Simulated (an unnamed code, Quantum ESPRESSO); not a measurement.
# Zr2CO2 MXene, 1 layer in a field-effect set-up, part 6 of 8

Aim: where the induced charge goes and how the bands change when Zr2CO2 MXene, 1 layer is doped by a gate.

Quantum ESPRESSO 7.5; plane-wave DFT, LDA, GBRV ultrasoft pseudopotentials; geometry by the unnamed code with PAW datasets.

So far. Step 14 (Bands along a path: charge 0.0375 e against a gate): Along this path the valence top lies at Γ and the conduction bottom at M.

## (16) SCF with pw.x: charge -0.0937 e against a gate

Contents of g3.in:

```
&control
  prefix = 'g3'
  outdir = './out'
  pseudo_dir = './pseudo'
  calculation = 'scf'
  tprnfor = .true.
  tefield = .true.
  dipfield = .true.
  gate = .true.
/
&system
  ibrav = 0
  nat = 5
  ntyp = 3
  ecutwfc = 40
  ecutrho = 200
  occupations = 'smearing'
  smearing = 'fd'
  degauss = 0.004
  edir = 3
  emaxpos = 0.20319
  eopreg = 0.01
  eamp = 0.0
  zgate = 0.21519
  block = .true.
  block_1 = 0.140986
  block_2 = 0.289393
  block_height = 2.0
  tot_charge = -0.0937
  nbnd = 26
/
&electrons
  conv_thr = 1e-07
  mixing_beta = 0.4
  electron_maxstep = 120
  mixing_mode = 'local-TF'
  startingpot = 'file'
/
ATOMIC_SPECIES
  O   15.9990  o_lda_v1.2.uspp.F.UPF
  Zr  91.2240  zr_lda_v1.uspp.F.UPF
  C   12.0110  c_lda_v1.2.uspp.F.UPF
CELL_PARAMETERS angstrom
  3.30646442790344 0.00000000000000 0.00000000000000
  -1.65323221395172 2.86348219127396 -0.00000000000000
  0.00000000000000 -0.00000000000000 26.95294679560000
ATOMIC_POSITIONS crystal
  O   0.333333333333 0.666666666667 0.414028247338
  Zr  0.666666666667 0.333333333333 0.448126982311
  C   -0.000000000000 -0.000000000000 0.499999872189
  Zr  0.333333333333 0.666666666667 0.551873119833
  O   0.666666666667 0.333333333333 0.585971778329
K_POINTS automatic
  12 12 1 0 0 0
```

Started as:

```sh
cp -r out/g2.save out/g3.save
OMP_NUM_THREADS=1 mpirun -n 4 pw.x -nk 4 -in g3.in > g3.out
```

What it wrote:

```text
[banner, memory and clock lines left out]
Program PWSCF v.7.5 starts
[...]
Message from routine setup:
[...]
number of electrons       =        40.09
     number of Kohn-Sham states=           26
     kinetic-energy cutoff     =      40.0000  Ry
     charge density cutoff     =     200.0000  Ry
[...]
number of k points=    19  Fermi-Dirac smearing, width (Ry)=  0.0040
[...]
Dense  grid:    82111 G-vectors     FFT dimensions: (  30,  30, 240)
[...]
The initial density is read from file :
[...]
negative rho (up, down):  1.257E-01 0.000E+00
[...]
Starting wfcs are   38 randomized atomic wfcs
[...]
negative rho (up, down):  1.416E-01 0.000E+00
[...]
estimated scf accuracy    <       3.18359884 Ry
[...]
negative rho (up, down):  1.511E-01 0.000E+00
[...]
estimated scf accuracy    <       0.80774302 Ry
[...]
negative rho (up, down):  1.516E-01 0.000E+00
[...]
estimated scf accuracy    <       0.17670213 Ry
[...]
negative rho (up, down):  1.497E-01 0.000E+00
[...]
estimated scf accuracy    <       0.00918267 Ry
[...]
negative rho (up, down):  1.443E-01 0.000E+00
[...]
estimated scf accuracy    <       0.00504809 Ry
[...]
negative rho (up, down):  1.435E-01 0.000E+00
[...]
estimated scf accuracy    <       0.00496717 Ry
[...]
negative rho (up, down):  1.408E-01 0.000E+00
[...]
estimated scf accuracy    <       0.00183936 Ry
[...]
negative rho (up, down):  1.328E-01 0.000E+00
[...]
estimated scf accuracy    <       0.00123194 Ry
[...]
negative rho (up, down):  1.301E-01 0.000E+00
[...]
estimated scf accuracy    <       0.00090146 Ry
[...]
negative rho (up, down):  1.287E-01 0.000E+00
[...]
estimated scf accuracy    <       0.00032234 Ry
[...]
negative rho (up, down):  1.290E-01 0.000E+00
[...]
estimated scf accuracy    <       0.00021409 Ry
[...]
negative rho (up, down):  1.281E-01 0.000E+00
[...]
estimated scf accuracy    <       0.00010359 Ry
[...]
negative rho (up, down):  1.276E-01 0.000E+00
[...]
estimated scf accuracy    <       0.00002825 Ry
[...]
negative rho (up, down):  1.264E-01 0.000E+00
[...]
estimated scf accuracy    <       0.00001767 Ry
[...]
negative rho (up, down):  1.257E-01 0.000E+00
[...]
estimated scf accuracy    <       0.00000669 Ry
[...]
negative rho (up, down):  1.253E-01 0.000E+00
[...]
estimated scf accuracy    <       0.00000235 Ry
[...]
negative rho (up, down):  1.252E-01 0.000E+00
[...]
estimated scf accuracy    <       0.00000039 Ry
[...]
negative rho (up, down):  1.251E-01 0.000E+00
[...]
Total length         50.4244 bohr
[...]
estimated scf accuracy    <       0.00000012 Ry
[...]
negative rho (up, down):  1.251E-01 0.000E+00
[...]
Computed dipole along edir(3) :
[...]
Dipole               -0.8512 Ry au,         -2.1636 Debye
        Dipole field         -0.0062 Ry au,
        Potential amp.        0.6264 Ry
        Total length         50.4244 bohr
[...]
the Fermi energy is     0.5222 ev
!    total energy              =    -287.04550741 Ry
     estimated scf accuracy    <       0.00000004 Ry
     smearing contrib. (-TS)   =      -0.00053691 Ry
     internal energy E=F+TS    =    -287.04497050 Ry
[...]
one-electron contribution =   -3101.48377956 Ry
     hartree contribution      =    1555.99493186 Ry
     xc contribution           =     -53.45676013 Ry
     ewald contribution        =    1326.04801765 Ry
     electric field correction =       0.00528737 Ry
     gate field correction     =     -14.15266769 Ry
     convergence has been achieved in  19 iterations
     negative rho (up, down):  1.251E-01 0.000E+00
[...]
Total force =     0.045481     Total SCF correction =     0.000814
[...]
```

Read from the output:

| Quantity | Value |
| --- | --- |
| Fermi energy | 0.5222 eV |

## (17) Valence density

Contents of g3.rho.in:

```
&inputpp
  prefix = 'g3'
  outdir = './out'
  filplot = 'g3.rho.dat'
  plot_num = 0
/
```

Started as:

```sh
OMP_NUM_THREADS=1 mpirun -n 4 pp.x -in g3.rho.in > g3.rho.out
```

This step gave:

```
electrons by integration : 40.09 e
```

## (18) Potential by pp.x

Contents of g3.pot.in:

```
&inputpp
  prefix = 'g3'
  outdir = './out'
  filplot = 'g3.pot.dat'
  plot_num = 11
/
```

Started as:

```sh
OMP_NUM_THREADS=1 mpirun -n 4 pp.x -in g3.pot.in > g3.pot.out
```

Each curve counts from the Fermi level of its own run.

The runs together. Table of potential energy by z:

```
z (Å)  4.0×10¹³ electrons per cm² (eV)  4.0×10¹³ holes per cm² (eV)  9.9×10¹³ electrons per cm² (eV)
    0                             4.88                         5.84                             4.88
    1                             4.88                         5.84                             4.88
    2                             4.88                         5.84                             4.88
    3                             4.88                         5.84                             4.88
    4                             25.1                         26.0                             25.1
    5                             32.1                         33.1                             32.1
    6                             28.7                         36.4                             23.8
    7                             29.5                         35.7                             25.6
    8                             2.96                         7.79                            0.214
    9                             3.65                         7.07                             1.97
   10                             3.89                         5.99                             3.15
   11                            -7.46                        -6.12                            -7.70
   12                            -25.5                        -24.4                            -25.6
   13                            -5.29                        -4.29                            -5.33
   14                            -5.41                        -4.43                            -5.44
   15                            -24.8                        -23.8                            -24.8
   16                            -6.18                        -5.21                            -6.17
   17                             4.51                         5.47                             4.51
   18                             4.86                         5.83                             4.87
   19                             4.88                         5.84                             4.88
   20                             4.88                         5.84                             4.88
   21                             4.88                         5.84                             4.88
   22                             4.88                         5.84                             4.88
   23                             4.88                         5.84                             4.88
   24                             4.88                         5.84                             4.88
   25                             4.88                         5.84                             4.88
   26                             4.88                         5.84                             4.88
```

## (19) Band structure: charge -0.0937 e against a gate

Contents of g3.bands.in:

```
&control
  prefix = 'g3.bands'
  outdir = './out'
  pseudo_dir = './pseudo'
  calculation = 'bands'
  tefield = .true.
  dipfield = .true.
  gate = .true.
/
&system
  ibrav = 0
  nat = 5
  ntyp = 3
  ecutwfc = 40
  ecutrho = 200
  occupations = 'smearing'
  smearing = 'fd'
  degauss = 0.004
  edir = 3
  emaxpos = 0.20319
  eopreg = 0.01
  eamp = 0.0
  zgate = 0.21519
  block = .true.
  block_1 = 0.140986
  block_2 = 0.289393
  block_height = 2.0
  tot_charge = -0.0937
  nbnd = 26
/
&electrons
  conv_thr = 1e-07
  mixing_beta = 0.4
  electron_maxstep = 120
  mixing_mode = 'local-TF'
/
ATOMIC_SPECIES
  O   15.9990  o_lda_v1.2.uspp.F.UPF
  Zr  91.2240  zr_lda_v1.uspp.F.UPF
  C   12.0110  c_lda_v1.2.uspp.F.UPF
CELL_PARAMETERS angstrom
  3.30646442790344 0.00000000000000 0.00000000000000
  -1.65323221395172 2.86348219127396 -0.00000000000000
  0.00000000000000 -0.00000000000000 26.95294679560000
ATOMIC_POSITIONS crystal
  O   0.333333333333 0.666666666667 0.414028247338
  Zr  0.666666666667 0.333333333333 0.448126982311
  C   -0.000000000000 -0.000000000000 0.499999872189
  Zr  0.333333333333 0.666666666667 0.551873119833
  O   0.666666666667 0.333333333333 0.585971778329
K_POINTS crystal_b
4
  0.0000000000 0.0000000000 0.0000000000 14
  0.5000000000 0.0000000000 0.0000000000 14
  0.3333333333 0.3333333333 0.0000000000 14
  0.0000000000 0.0000000000 0.0000000000 1
```

Started as:

```sh
cp -r out/g3.save out/g3.bands.save
cp out/g3.xml out/g3.bands.xml
OMP_NUM_THREADS=1 mpirun -n 4 pw.x -nk 4 -in g3.bands.in > g3.bands.out
```

What it wrote:

```text
[banner, memory and clock lines left out]
Program PWSCF v.7.5 starts
[citation notice left out]

[...]
Message from routine setup:
[...]
bravais-lattice index     =            0
     lattice parameter (alat)  =       6.2483  a.u.
     unit-cell volume          =    1722.1112 (a.u.)^3
     number of atoms/cell      =            5
     number of atomic types    =            3
     number of electrons       =        40.09
     number of Kohn-Sham states=           26
     kinetic-energy cutoff     =      40.0000  Ry
     charge density cutoff     =     200.0000  Ry
     Exchange-correlation= SLA  PZ   NOGX NOGC
                           (   1   1   0   0   0   0   0)

[...]
PseudoPot. # 1 for O  read from file:
     ./pseudo/o_lda_v1.2.uspp.F.UPF
     Pseudo is Ultrasoft + core correction, Zval =  6.0
     Generated by new atomic code, or converted to UPF format
     Using radial grid of  737 points,  5 beta functions with:
                l(1) =   0
                l(2) =   0
                l(3) =   1
                l(4) =   1
                l(5) =   2
     Q(r) pseudized with  8 coefficients,  rinner =    0.900   0.900   0.900
                                                       0.900   0.900

     PseudoPot. # 2 for Zr read from file:
     ./pseudo/zr_lda_v1.uspp.F.UPF
     Pseudo is Ultrasoft + core correction, Zval = 12.0
     Generated by new atomic code, or converted to UPF format
     Using radial grid of  887 points,  6 beta functions with:
                l(1) =   0
                l(2) =   0
                l(3) =   1
                l(4) =   1
                l(5) =   2
                l(6) =   2
     Q(r) pseudized with  6 coefficients,  rinner =    1.200   1.200   1.200
                                                       1.200   1.200

     PseudoPot. # 3 for C  read from file:
     ./pseudo/c_lda_v1.2.uspp.F.UPF
     Pseudo is Ultrasoft + core correction, Zval =  4.0
     Generated by new atomic code, or converted to UPF format
     Using radial grid of  721 points,  4 beta functions with:
                l(1) =   0
                l(2) =   0
                l(3) =   1
                l(4) =   1
     Q(r) pseudized with  8 coefficients,  rinner =    1.100   1.100   1.100

     atomic species   valence    mass     pseudopotential
     O                 6.00    15.99900     O ( 1.00)
     Zr               12.00    91.22400     Zr( 1.00)
     C                 4.00    12.01100     C ( 1.00)

      6 Sym. Ops. (no inversion) found

                                    s                        frac. trans.

      isym =  1     identity

 cryst.   s( 1) = (     1          0          0      )
                  (     0          1          0      )
                  (     0          0          1      )

 cart.    s( 1) = (  1.0000000  0.0000000  0.0000000 )
                  (  0.0000000  1.0000000  0.0000000 )
                  (  0.0000000  0.0000000  1.0000000 )

      isym =  2     120 deg rotation - cryst. axis [0,0,1]

 cryst.   s( 2) = (     0          1          0      )
                  (    -1         -1          0      )
                  (     0          0          1      )

 cart.    s( 2) = ( -0.5000000 -0.8660254  0.0000000 )
                  (  0.8660254 -0.5000000  0.0000000 )
                  (  0.0000000  0.0000000  1.0000000 )

      isym =  3     120 deg rotation - cryst. axis [0,0,-1]

 cryst.   s( 3) = (    -1         -1          0      )
                  (     1          0          0      )
                  (     0          0          1      )

 cart.    s( 3) = ( -0.5000000  0.8660254  0.0000000 )
                  ( -0.8660254 -0.5000000  0.0000000 )
                  (  0.0000000  0.0000000  1.0000000 )

      isym =  4     inv. 180 deg rotation - cart. axis [1,0,0]

 cryst.   s( 4) = (    -1          0          0      )
                  (     1          1          0      )
                  (     0          0          1      )

 cart.    s( 4) = ( -1.0000000  0.0000000  0.0000000 )
                  (  0.0000000  1.0000000  0.0000000 )
                  (  0.0000000  0.0000000  1.0000000 )

      isym =  5     inv. 180 deg rotation - cryst. axis [0,1,0]

 cryst.   s( 5) = (     1          1          0      )
                  (     0         -1          0      )
                  (     0          0          1      )

 cart.    s( 5) = (  0.5000000  0.8660254  0.0000000 )
                  (  0.8660254 -0.5000000  0.0000000 )
                  (  0.0000000  0.0000000  1.0000000 )

      isym =  6     inv. 180 deg rotation - cryst. axis [1,1,0]

 cryst.   s( 6) = (     0         -1          0      )
                  (    -1          0          0      )
                  (     0          0          1      )

 cart.    s( 6) = (  0.5000000 -0.8660254  0.0000000 )
                  ( -0.8660254 -0.5000000  0.0000000 )
                  (  0.0000000  0.0000000  1.0000000 )

[...]
number of k points=    43  Fermi-Dirac smearing, width (Ry)=  0.0040
[...]
Dense  grid:    82111 G-vectors     FFT dimensions: (  30,  30, 240)

     Smooth grid:    59053 G-vectors     FFT dimensions: (  25,  25, 216)

     Adding charged plate to compensate the charge of the system - add_gatefield
     see PRB 89, 245406 (2014), works only for 2D systems perpendicular to z
                                i.e. 3rd lattice vector is (0,0,c)

        prefactor of the potential in [Ha a.u.]:    -0.017413
               position of the gate within cell:     0.21519
         ion-gate + gate-gate contribution to the total energy:   -14.152668
                         gate-gate contribution:     0.013850

        Adding potential to prevent charge spilling into region of the gate
        Potential is linearly increased and decreased within the first/last eopreg of block_size
        block_size =  0.14841 in units of unit cell length
        block_height =  2.00000 in Ry

     The potential is recalculated from file :
     ./out/g3.bands.save/charge-density

     negative rho (up, down):  1.251E-01 0.000E+00

     Adding external electric field

     Computed dipole along edir(3) :
        Elec. dipole         -3.1060 Ry au,         -7.8948 Debye
        Ion. dipole          -3.1123 Ry au,         -7.9106 Debye
        Dipole               -0.8512 Ry au,         -2.1636 Debye
        Dipole field         -0.0062 Ry au,

        Potential amp.        0.6264 Ry
        Total length         50.4244 bohr

     Starting wfcs are   38 randomized atomic wfcs

     Band Structure Calculation
     Davidson diagonalization with overlap

     Computing kpt #:     1  of    11 on this pool

     Computing kpt #:     2  of    11 on this pool

     Computing kpt #:     3  of    11 on this pool

     Computing kpt #:     4  of    11 on this pool

     Computing kpt #:     5  of    11 on this pool

     Computing kpt #:     6  of    11 on this pool

     Computing kpt #:     7  of    11 on this pool

     Computing kpt #:     8  of    11 on this pool

     Computing kpt #:     9  of    11 on this pool

     Computing kpt #:    10  of    11 on this pool

     Computing kpt #:    11  of    11 on this pool

     ethr =  2.49E-10,  avg # of iterations = 46.6

     End of band structure calculation

          k = 0.0000 0.0000 0.0000 (  7375 PWs)   bands (ev):

   -49.0661 -48.9312 -27.4584 -27.0858 -26.8885 -26.8885 -26.7530 -26.7530
   -18.4744 -18.0959  -9.8367  -5.7566  -5.4713  -5.4713  -5.0342  -5.0342
    -4.6891  -1.6716  -0.4051  -0.4051   1.3641   1.3641   1.8090   2.6169
     2.7646   2.7646

          k = 0.0357 0.0206 0.0000 (  7383 PWs)   bands (ev):

   -49.0650 -48.9303 -27.4552 -27.0879 -26.8982 -26.8908 -26.7642 -26.7550
   -18.4664 -18.0884  -9.8392  -5.7463  -5.4727  -5.4594  -5.0445  -5.0242
    -4.6654  -1.6417  -0.5252  -0.4622   1.3961   1.4337   1.7986   2.6310
     2.7703   2.8056

[...]
```

Read from the output:

| Item | Value |
| --- | --- |
| valence top, on the run's zero | -0.4051 eV |
| conduction bottom, on the run's zero | 0.4560 eV |
| gap by band count | 0.8612 eV |

Band numbers count within the set of bands kept for display. The electronic bands at the labelled points (eV, zero at the Fermi level; # counts the bands kept):

```
  point     #6     #7     #8     #9    #10   #11   #12   #13
      Γ  -5.21  -2.19  -0.93  -0.93   0.84  0.84  1.29  2.09
halfway  -4.73  -3.18  -2.01  -1.92   0.28  2.08  2.11  2.64
      M  -4.34  -3.72  -2.28  -1.94  -0.07  2.08  2.81  3.25
halfway  -4.41  -3.58  -2.78  -2.49   0.66  2.09  2.32  2.94
      K  -4.63  -3.23  -3.19  -3.12   1.12  1.83  2.11  2.84
halfway  -4.80  -3.18  -2.53  -2.07   0.64  1.79  2.42  2.59
      Γ  -5.21  -2.19  -0.93  -0.93   0.84  0.84  1.29  2.09
```

An edge by band count lies at the Fermi level or within reach of the smearing, so that band is partly filled.

Along this path the valence top lies at Γ and the conduction bottom at M.

(Part 6 of 8 ends here.)

[Logs are printed without paths, hosts, clocks, repeated set-up lines and the standing remarks that a program may print on its own settings, such as how far it seeks lower states.]

[Hosts, paths, dates, database ids (printed as entryN), source tags and the programs' standing remarks are cut or masked in the printed files.]

[Maps of the electrostatic potential energy from the unnamed code leave out the sawtooth potential of an applied field or a dipole correction, so their vacuum need not be flat; planar profiles and work functions include it.]
